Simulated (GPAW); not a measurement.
# Local fields in the sheet polarisability of InAs (honeycomb monolayer)

What do local fields do to the response of InAs (honeycomb monolayer)?

Program: GPAW 26.7.0. Level of theory: PBE and many-body steps on it, plane waves. Results are calculated unless marked as measured.

This is a report of a sequence of runs, with most program output left out.

## 1. Starting point

The cell holds 2 atoms: 1 In and 1 As. Its edges and angles: a = 4.350 Å, b = 4.350 Å, c = 11.400 Å, α = 90.0°, β = 90.0°, γ = 120.0°. Vacuum lies along c.

Structure file:

```xyz
2
Lattice="4.3500 0.0000 0.0000 -2.1750 3.7672 0.0000 0.0000 0.0000 11.4000" Properties=species:S:1:pos:R:3
In    0.0000    2.5115    5.3652
As    2.1750    1.2557    6.0350
```

The structure was relaxed with PBE. The runs that relaxed it are not among those shown.

## 2. Empty states on the mesh, 12×12×1 mesh, 248 bands

This step: GPAW 26.7.0; DFT, PBE, plane waves, PAW.

The sums over transitions need many empty states on a uniform mesh; this step solves for them.

run.py reads:

```python
import json
import numpy as np
from gpaw.mpi import world
from gpaw import GPAW

calc = GPAW('gs.gpw').fixed_density(kpts={'size': (12, 12, 1), 'gamma': True},
    nbands=289,
    convergence={'bands': 248},
    txt='nscf.txt')
calc.write('full.gpw', mode='all')
res = {}
kpts = calc.get_ibz_k_points()
res['kpts'] = kpts
res['eigenvalues'] = [calc.get_eigenvalues(kpt=k) for k in range(len(kpts))]
res['n_electrons'] = calc.get_number_of_electrons()

if world.rank == 0:
    with open('result.json', 'w') as f:
        json.dump(res, f, default=lambda x: x.tolist())
```

Launch:

```bash
mpirun -n 4 gpaw python run.py
```

Elapsed: 4.9 min, on 4 MPI ranks of Arm Neoverse V1, shared host; peak memory 1.4 GiB.

This step gave:

- gap: 0.8197 eV
- k of the valence top: 0, 0, 0
- k of the conduction bottom: 0, 0, 0
- least direct gap: 0.8197 eV
- k points computed: 19
- lowest point of the top converged band, above the valence top: 67.2693 eV

On this mesh the gap is 0.820 eV.

## 3. RPA response

The response function is computed on a frequency grid, with local fields up to the given cutoff.

This step: linear response, RPA, on PBE, plane waves, PAW.

run.py reads:

```python
import json
import numpy as np
from gpaw.mpi import world
from gpaw.response.df import DielectricFunction

df = DielectricFunction('full.gpw',
    ecut=50,
    nbands=248,
    eta=0.2,
    frequencies={'type': 'nonlinear', 'domega0': 0.05, 'omega2': 10.0},
    intraband=False,
    truncation='2D',
    txt='df.txt')
res = {'optical': {}, 'eels': []}
for d in 'x':
    y0, y = df.get_polarizability(direction=d, xc='RPA', filename=None)
    res['optical'][d] = [y0.real, y0.imag, y.real, y.imag]
res['w'] = df.get_frequencies()
for q_c in [[0.0833333333, 0, 0], [0.25, 0, 0], [0.5, 0, 0], [0.75, 0, 0], [1.25, 0, 0]]:
    res['eels'].append(df.get_eels_spectrum(q_c=q_c, xc='RPA', filename=None))

if world.rank == 0:
    with open('result.json', 'w') as f:
        json.dump(res, f, default=lambda x: x.tolist())
```

Launch:

```bash
mpirun -n 4 gpaw python run.py
```

It took 2.4 min on 4 MPI ranks; peak memory 2.8 GiB.

This step gave:

```
static polarisability of the sheet (Å) : 5.877
the same without local fields          : 6.510
```

The static value is 5.88.

The Im polarisability of the sheet has structure finer than the step of the table below, so its rows give means over 1 eV, whole bins alone (the curve runs from 0 to 39.8 eV). Peaks (eV: height): xx, no local fields 0.8: 4.64, 2.2: 6.05, 3.0: 5.30, 4.0: 4.12; xx, local fields 0.8: 4.42, 2.4: 5.35, 3.0: 4.59.

RPA, broadening 0.2 eV. The Im polarisability of the sheet by photon energy; means over each step:

```tsv
photon energy (eV)	xx, no local fields (Å)	xx, local fields (Å)
1	2.99	2.78
2	5.01	4.16
3	4.47	4.09
4	3.64	3.20
5	2.34	2.09
6	1.53	1.47
7	0.804	0.805
8	0.507	0.572
9	0.262	0.293
10	0.218	0.216
11	0.176	0.156
12	0.150	0.143
13	0.101	0.119
14	0.0860	0.0966
15	0.0820	0.0918
16	0.106	0.109
17	0.0863	0.0979
18	0.0646	0.0812
19	0.0647	0.0721
20	0.0660	0.0712
21	0.0579	0.0673
22	0.0391	0.0523
23	0.0389	0.0528
24	0.0393	0.0497
25	0.0411	0.0474
26	0.0440	0.0477
27	0.0413	0.0484
28	0.0334	0.0424
29	0.0319	0.0395
30	0.0296	0.0324
31	0.0280	0.0282
32	0.0267	0.0251
33	0.0271	0.0234
34	0.0274	0.0230
35	0.0283	0.0228
36	0.0282	0.0228
37	0.0271	0.0221
38	0.0251	0.0221
39	0.0219	0.0186
```

## 4. RPA response, local-field cutoff (12×12×1 mesh, 248 bands, screening to 5 eV, broadening 0.2 eV)

run.py: that of step 3 with these lines changed.

```diff
@@ -6,3 +6,3 @@
 df = DielectricFunction('full.gpw',
-    ecut=50,
+    ecut=5,
     nbands=248,
@@ -18,3 +18,3 @@
 res['w'] = df.get_frequencies()
-for q_c in [[0.0833333333, 0, 0], [0.25, 0, 0], [0.5, 0, 0], [0.75, 0, 0], [1.25, 0, 0]]:
+for q_c in [[0.5, 0, 0]]:
     res['eels'].append(df.get_eels_spectrum(q_c=q_c, xc='RPA', filename=None))
```

Launch:

```bash
mpirun -n 4 gpaw python run.py
```

It took 30 s on 4 MPI ranks; peak memory 1.6 GiB; 2 min of CPU time.

Numbers from this step:

| Quantity | Value |
| --- | --- |
| static polarisability of the sheet (Å) | 6.510 |
| the same without local fields | 6.510 |

The static value is 6.51.

The Im polarisability of the sheet has structure finer than the step of the table below, so its rows give means over 2 eV, whole bins alone (the curve runs from 0 to 39.8 eV). Peaks (eV: height): xx, no local fields 0.8: 4.64, 2.2: 6.05, 3.0: 5.30, 4.0: 4.12; xx, local fields 0.8: 4.64, 2.2: 6.05, 3.0: 5.30, 4.0: 4.12.

RPA, broadening 0.2 eV. Table of Im polarisability of the sheet by photon energy; means over each step:

```tsv
photon energy (eV)	xx, no local fields (Å)	xx, local fields (Å)
2	4.34	4.34
4	3.60	3.60
6	1.46	1.46
8	0.509	0.509
10	0.214	0.214
12	0.145	0.145
14	0.0863	0.0863
16	0.0963	0.0963
18	0.0699	0.0699
20	0.0647	0.0647
22	0.0427	0.0427
24	0.0392	0.0392
26	0.0438	0.0438
28	0.0346	0.0346
30	0.0295	0.0295
32	0.0268	0.0268
34	0.0277	0.0277
36	0.0280	0.0280
38	0.0247	0.0247
```

## 5. RPA response, fewer bands (12×12×1 mesh, 11 bands, screening to 50 eV, broadening 0.2 eV)

run.py: that of step 4 with these lines changed.

```diff
@@ -6,4 +6,4 @@
 df = DielectricFunction('full.gpw',
-    ecut=5,
-    nbands=248,
+    ecut=50,
+    nbands=11,
     eta=0.2,
@@ -18,3 +18,3 @@
 res['w'] = df.get_frequencies()
-for q_c in [[0.5, 0, 0]]:
+for q_c in []:
     res['eels'].append(df.get_eels_spectrum(q_c=q_c, xc='RPA', filename=None))
```

Launch:

```bash
mpirun -n 4 gpaw python run.py
```

Wall time 4.8 s (4 MPI ranks); peak memory 1.5 GiB; 19 s of CPU time.

Numbers from this step:

- static polarisability of the sheet (Å): 5.567
- the same without local fields: 6.121

## 6. RPA response, scissors (12×12×1 mesh, 248 bands, screening to 50 eV, broadening 0.2 eV)

run.py: that of step 5 with these lines changed.

```diff
@@ -7,3 +7,3 @@
     ecut=50,
-    nbands=11,
+    nbands=248,
     eta=0.2,
@@ -12,2 +12,3 @@
     truncation='2D',
+    eshift=1.0,
     txt='df.txt')
```

Launch:

```bash
mpirun -n 4 gpaw python run.py
```

Run time: 20 s. Hardware: 4 MPI ranks; peak memory 2.6 GiB; 78 s of CPU time.

This step gave:

* static polarisability of the sheet (Å): 3.828
* the same without local fields: 4.208

The static value is 3.83.

## 7. RPA response, no empty band (12×12×1 mesh, 9 bands, screening to 30 eV, broadening 0.2 eV)

run.py: that of step 6 with these lines changed.

```diff
@@ -6,4 +6,4 @@
 df = DielectricFunction('full.gpw',
-    ecut=50,
-    nbands=248,
+    ecut=30,
+    nbands=9,
     eta=0.2,
@@ -12,3 +12,2 @@
     truncation='2D',
-    eshift=1.0,
     txt='df.txt')
```

Launch:

```bash
mpirun -n 4 gpaw python run.py
```

It took 3.8 s on 4 MPI ranks; peak memory 0.5 GiB.

Numbers from this step:

* static polarisability of the sheet (Å): 0
* the same without local fields: 0

The run ended normally, though the input holds a fault or crude settings.

The fault put into this input: no empty band.

## 8. The runs together

Times are wall times on 4 MPI ranks of Arm Neoverse V1, shared host, good to a factor of about two.

The polarisability of a sheet is α = (ε − 1) L / 4π, with L the height of the cell, and does not depend on L.

```tsv
run	static polarisability (Å)	without local fields	time
RPA response	5.88	6.51	2.4 min
RPA response, local-field cutoff (12×12×1 mesh, 248 bands, screening to 5 eV, broadening 0.2 eV)	6.51	6.51	30 s
RPA response, fewer bands (12×12×1 mesh, 11 bands, screening to 50 eV, broadening 0.2 eV)	5.57	6.12	4.8 s
RPA response, scissors (12×12×1 mesh, 248 bands, screening to 50 eV, broadening 0.2 eV)	3.83	4.21	20 s
```

## 9. Results

```yaml
rpa_response: static polarisability (Å) 5.88
rpa_response_local_field_cutoff_12x12x1_mesh_248_bands_screening_to_5_ev_broadening_0p2_ev: static polarisability (Å) 6.51
rpa_response_fewer_bands_12x12x1_mesh_11_bands_screening_to_50_ev_broadening_0p2_ev: static polarisability (Å) 5.57
rpa_response_scissors_12x12x1_mesh_248_bands_screening_to_50_ev_broadening_0p2_ev: static polarisability (Å) 3.83
```

In the optical limit the electronic static polarisability (Å) is 5.88, against 6.51 without local fields. RPA response, local-field cutoff (12×12×1 mesh, 248 bands, screening to 5 eV, broadening 0.2 eV): static polarisability (Å) = 6.51. RPA response, fewer bands (12×12×1 mesh, 11 bands, screening to 50 eV, broadening 0.2 eV): static polarisability (Å) = 5.57. RPA response, scissors (12×12×1 mesh, 248 bands, screening to 50 eV, broadening 0.2 eV): static polarisability (Å) = 3.83. ε(0) converges slowly with a Γ-centred mesh, and this one is not shown settled. Unless a shift is named, the levels are those of the density functional, and only a kernel with a long-range part can bind an exciton.

[Paths, hosts, dates, memory and timing lines, banners, echoed tables and standing remarks are left out of the program output.]

[Logs are printed without paths, hosts, clocks, repeated set-up lines and the standing remarks that a program may print on its own settings, such as how far it seeks lower states.]

[Runs of the session that timed out or met a known fault of the program may be left out.]

[Hosts, paths, dates, database ids (printed as entryN), source tags and the programs' standing remarks are cut or masked in the printed files.]
